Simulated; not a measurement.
# A low-energy model for TiSe2 (1T sheet): bands, U and J, part 2 of 2

Wanted: the parameters of a Hubbard-Kanamori model for TiSe2 (1T sheet).

Non-magnetic PBE, then constrained RPA, plane waves, PAW.

So far. Step 3 (Constrained RPA: Ti t2g + anion p, bands v6 to c3 …): On the Ti t2g shell, screening brings the on-site interaction from 16.0 eV down to U = 4.96 eV.

### Step 4. Constrained RPA: Ti d + anion p, bands v6 to c5, 6×6×1 mesh, medium accuracy

Level of this step: constrained RPA on PBE, plane waves, PAW.

Input file input.yaml:

```yaml
crystal:
  lattice:
    - [0.0, 2.50360319, 2.50360319]
    - [2.50360319, -2.50360319, 0.0]
    - [17.15388013, 17.15388013, -17.15388013]
  atoms:
    - { symbol: Ti, position: [0.0, 0.0, 0.318997104] }
    - { symbol: Se, position: [0.3333333333, 0.6666666667, 0.3710382025] }
    - { symbol: Se, position: [0.6666666667, 0.3333333333, 0.2669560056] }
  periodic: [true, true, false]
kpoints:
  mp_grid: { grid: [12, 12, 1] }
hamiltonian:
  xc: pbe
scf:
  occupations: { method: gaussian, width: 0.08 }
  n_extra_bands: 19
  max_iter: 150
  lower_state_search: "off"
output:
  crpa:
    kmesh: [6, 6, 1]
    target_bands: [v6, c5]
    projections: [{ species: Ti, l: d, shell: 3 }, { species: Se, l: p, shell: 4 }]
  local_orbitals:
    kmesh: [12, 12, 1]
    orbitals: [{ species: Ti, l: d, shell: 3 }, { species: Se, l: p, shell: 4 }]
    window: { bands: [v6, c5] }
    seedname: lo
```

Launch:

```
$ dft run input.yaml --threads 4 --pin off --max-ram 14745MiB --backend cpu --events-out ev --progress --plain --runs-dir out
```

Numbers of over 12 decimals in the logs are rounded to 6 here.

The log of the run:

```text
[...]
Crystal: 3 atoms, lattice volume = 322.563 Å³
Basis set: ecut = 420 eV, 6261 PW (Γ)
Bands: 41, of which v1, the nominal top of the filled ones, is band 22 counted from 1 (21 counted from 0)
Symmetry: 12 space group operations
[...]
k-points: 19 of 144
[...]
SCF iter   1: F=—  HF=-13441.192898 eV  |F-HF|=—  |Δ(HF+E_count)|=         —  Δρ=1.06e-3  dr2=6.17e-3  ethr=1.77e-3  ⟨swp⟩=9.5  Hψ=4790  notcnv=0  defer=149
[...]
SCF iter   6: F=-13441.189621 eV  HF=-13441.189621 eV  |F-HF|=2.48e-7  |Δ(HF+E_count)|=   1.06e-6  Δρ=4.81e-6  dr2=6.14e-8  ethr=2.27e-10  ⟨swp⟩=16.9  Hψ=6233  notcnv=0
SCF 1 converged in 6 iterations: F = -13441.189621 eV  dr2 = 6.14e-8
[...]
cRPA screening: q 1/36
cRPA screening: q 2/36
cRPA screening: q 6/36 (q-point 3)
cRPA screening: q 10/36 (q-point 4)
cRPA screening: q 12/36 (q-point 8)
cRPA screening: q 14/36 (q-point 9)
cRPA screening: q 18/36 (q-point 10)
cRPA screening: q 22/36 (q-point 11)
cRPA screening: q 26/36 (q-point 12)
cRPA screening: q 28/36 (q-point 15)
cRPA screening: q 30/36 (q-point 16)
cRPA screening: q 34/36 (q-point 17)
cRPA screening: q 36/36 (q-point 22)
SCF converged after 6 iterations
Free energy (F): -13441.189621 eV
[...]
Internal energy: -13441.185775 eV  (E = F + TS)
E sigma→0 (E₀):  -13441.187698 eV
Entropy (-TS):   -0.003846 eV (-1.282 meV/atom)
Fermi energy:    -5.352666 eV
[...]
--- Band table (eV; the first three rows and the last of 19) ---
  k-point 0: bands = [... 18 lower, -7.5194, -6.7256, -4.8816, -4.8816, -4.8663, -4.8663, -4.5151, -1.8541, ... 15 higher]
  k-point 1: bands = [... 18 lower, -7.4995, -6.4836, -5.7283, -5.4012, -4.7454, -4.3861, -4.2319, -2.2374, ... 15 higher]
  k-point 2: bands = [... 18 lower, -7.4585, -6.9048, -6.2487, -5.8728, -4.8546, -4.0427, -3.9718, -2.7534, ... 15 higher]
  k-point 18: bands = [... 18 lower, -9.2391, -7.9778, -7.5832, -7.5832, -4.2207, -3.9039, -3.9039, -2.4447, ... 15 higher]
  the weakly bound empty levels are not read free of the cell's end (no_gap_told)
[...]
bands read: the sum over 54 bands ends inside a degenerate multiplet in 3 slots, whose members it reads at an even weight; the widest, k=0: bands 54 to 55 (counted from 1) at 1/2 each
  χ-basis size per q: N_G = 1146..1178
[...]
Site 0, 3D, 5 of 5 d orbitals (Wannier functions 1, 2, 3, 4, 5; wannier90's mr 1, 2, 3, 4, 5):
      screened: U = 9.4527 eV, U' = 8.4883 eV, J = 0.4688 eV
      screened, to within: U = 2.5e-2 eV, U' = 2.5e-2 eV, J = 8.3e-4 eV
      bare: V = 16.9052 eV, V' = 15.7179 eV, J = 0.5781 eV
    Site 1, 4P, 3 of 3 p orbitals (Wannier functions 6, 7, 8; wannier90's mr 1, 2, 3):
      screened: U = 6.4692 eV, U' = 5.6045 eV, J = 0.4252 eV
      screened, to within: U = 1.8e-2 eV, U' = 1.8e-2 eV, J = 1.1e-3 eV
      bare: V = 11.2411 eV, V' = 9.9579 eV, J = 0.6294 eV
    Site 2, 4P, 3 of 3 p orbitals (Wannier functions 9, 10, 11; wannier90's mr 1, 2, 3):
      screened: U = 6.4692 eV, U' = 5.6045 eV, J = 0.4252 eV
      screened, to within: U = 1.8e-2 eV, U' = 1.8e-2 eV, J = 1.1e-3 eV
      bare: V = 11.2411 eV, V' = 9.9579 eV, J = 0.6294 eV
[...]
```

Run time: 13 min. Hardware: 4 threads of Arm Neoverse V1, shared host; peak memory 2.3 GiB; 50 min of CPU time.

This step gave:

```
U                                                 : 9.453 eV
U prime (inter-orbital)                           : 8.488 eV
J                                                 : 0.4688 eV
bare V                                            : 16.91 eV
bare J                                            : 0.5781 eV
stated bound on U                                 : 0.02403 eV
U over bare V                                     : 0.5592
electrons in the window                           : 12.00
head of the constrained inverse dielectric matrix : 0.8349
least eigenvalue of the projection's overlap      : 0.7099
target functions                                  : 11
bands in the sums                                 : 54
r.m.s. miss of the model bands                    : 4.32e-4 eV
width of the target bands                         : 8.581 eV
weight of the projected orbitals in the window    : 0.9529
```

On the Ti d shell, screening brings the on-site interaction from 16.9 eV down to U = 9.45 eV.

Kanamori averages over each shell's functions. Crpa shells, by row:

```
site  element  shell  orbitals  U (eV)  U' (eV)  J (eV)  bare V (eV)  bare V' (eV)  bare J (eV)  bound on U (eV)
   1       Ti     3D         5   9.453    8.488  0.4688        16.91         15.72       0.5781          0.02403
   2       Se     4P         3   6.469    5.605  0.4252        11.24         9.958       0.6294          0.01792
   3       Se     4P         3   6.469    5.605  0.4252        11.24         9.958       0.6294          0.01792
```

Projected local orbitals of the target window. Electronic bands along the path, in eV, zero at the Fermi level; # counts the bands kept:

```
  point     #3     #4     #5     #6    #7    #8    #9   #10
      Γ  -2.17  -1.37   0.47   0.47  0.49  0.49  0.84  3.50
halfway  -2.68  -2.09  -1.01  -0.85  0.31  1.44  1.54  2.58
      M  -2.62  -2.28  -1.85  -1.05  0.00  1.35  1.72  3.37
halfway  -2.70  -2.52  -2.17  -1.94  0.71  1.43  1.60  2.78
      K  -3.89  -2.63  -2.23  -2.23  1.13  1.45  1.45  2.91
halfway  -2.94  -2.11  -1.75  -1.00  0.70  1.24  1.66  2.58
      Γ  -2.17  -1.37   0.47   0.47  0.49  0.49  0.84  3.50
```

The same for Kohn-Sham, solved directly:

```
point     #3     #4     #5     #6    #7    #8    #9   #10
    Γ  -2.17  -1.37   0.47   0.47  0.49  0.49  0.84  3.50
    M  -2.62  -2.28  -1.85  -1.05  0.00  1.35  1.72  3.37
    K  -3.89  -2.63  -2.23  -2.23  1.13  1.45  1.45  2.91
    Γ  -2.17  -1.37   0.47   0.47  0.49  0.49  0.84  3.50
```

Onsite levels, by row:

```
   orbital  level less Fermi level (eV)
   Ti1 dz2                       0.9695
   Ti1 dxz                       0.4412
   Ti1 dyz                       0.4412
Ti1 dx2-y2                       0.9695
   Ti1 dxy                       0.4412
    Se2 pz                       -1.566
    Se2 px                       -1.566
    Se2 py                       -1.566
    Se3 pz                       -1.566
    Se3 px                       -1.566
    Se3 py                       -1.566
```

Largest distinct elements between sites. Hoppings, by row:

```
      from          to     cell  distance (Å)   t (eV)
    Se3 pz     Ti1 dz2    0 0 0         2.563    1.495
    Se3 py  Ti1 dx2-y2    1 0 0         2.563    1.295
   Ti1 dyz      Se2 py  -1 -1 0         2.563   0.7927
    Se3 px     Ti1 dz2    1 1 0         2.563   0.7477
    Se3 py      Se3 pz    1 0 0         3.541   0.5595
    Se3 py      Se2 pz   0 -1 0         3.707  -0.4426
   Ti1 dyz     Ti1 dyz   -1 0 0         3.541  -0.3587
    Se2 py      Se2 px   0 -1 0         3.541  -0.3583
    Se3 py      Se3 py   -1 0 0         3.541   0.3081
    Se2 pz      Se3 pz    0 1 0         3.707   0.3051
Ti1 dx2-y2  Ti1 dx2-y2    0 1 0         3.541  -0.2009
   Ti1 dz2     Ti1 dz2  -1 -1 0         3.541   -0.145
```

### Step 5. The windows together

Times are wall times on 4 threads of Arm Neoverse V1, shared host, good to a factor of about two.

```
          target  bands  functions  width (eV)  bare V (eV)  U (eV)  U′ (eV)  J (eV)   U/V     time
Ti t2g + anion p  v6–c3          9        6.72        16.00    4.96     4.03    0.46  0.31  8.9 min
  Ti d + anion p  v6–c5         11        8.58        16.91    9.45     8.49    0.47  0.56   13 min
```

### Step 6. Summary of results

```json
{
 "Ti t2g + anion p": "U 4.96 eV, U′ 4.03 eV, J 0.46 eV, bare V 16.0 eV",
 "Ti d + anion p": "U 9.45 eV, U′ 8.49 eV, J 0.47 eV, bare V 16.9 eV",
 "method": "constrained RPA on non-magnetic PBE, 6×6×1 mesh, static; search for lower states off"
}
```

What this shows: For Ti t2g + anion p, screening cuts the on-site interaction from 16.00 eV to 4.96 eV (31 %), while J goes only from 0.58 eV to 0.46 eV: the monopole is screened far more than the multipoles. U − 2J differs from U′ by +0.01 eV, so the Kanamori relation holds well. With the window Ti d + anion p U becomes 9.45 eV and the bare V 16.91 eV, so U/V goes from 0.31 to 0.56. The parent state is non-magnetic and the interaction static (zero frequency); U depends on the window and the orbitals, so it belongs to this model alone. The bands cross the Fermi level under this constraint, which need not be the crystal's state: magnetic order, correlation or a lattice distortion may open a gap. A window that holds the anion p bands defines a model with explicit ligands; its U belongs to that model and is not the U of DFT+U.

[Paths, hosts, dates, memory and timing lines, banners, echoed tables and standing remarks are left out of the program output.]

[Logs are printed without paths, hosts, clocks, repeated set-up lines and the standing remarks that a program may print on its own settings, such as how far it seeks lower states.]

[Runs of the session that timed out or met a known fault of the program may be left out.]

[Hosts, paths, dates, database ids (printed as entryN), source tags and the programs' standing remarks are cut or masked in the printed files.]
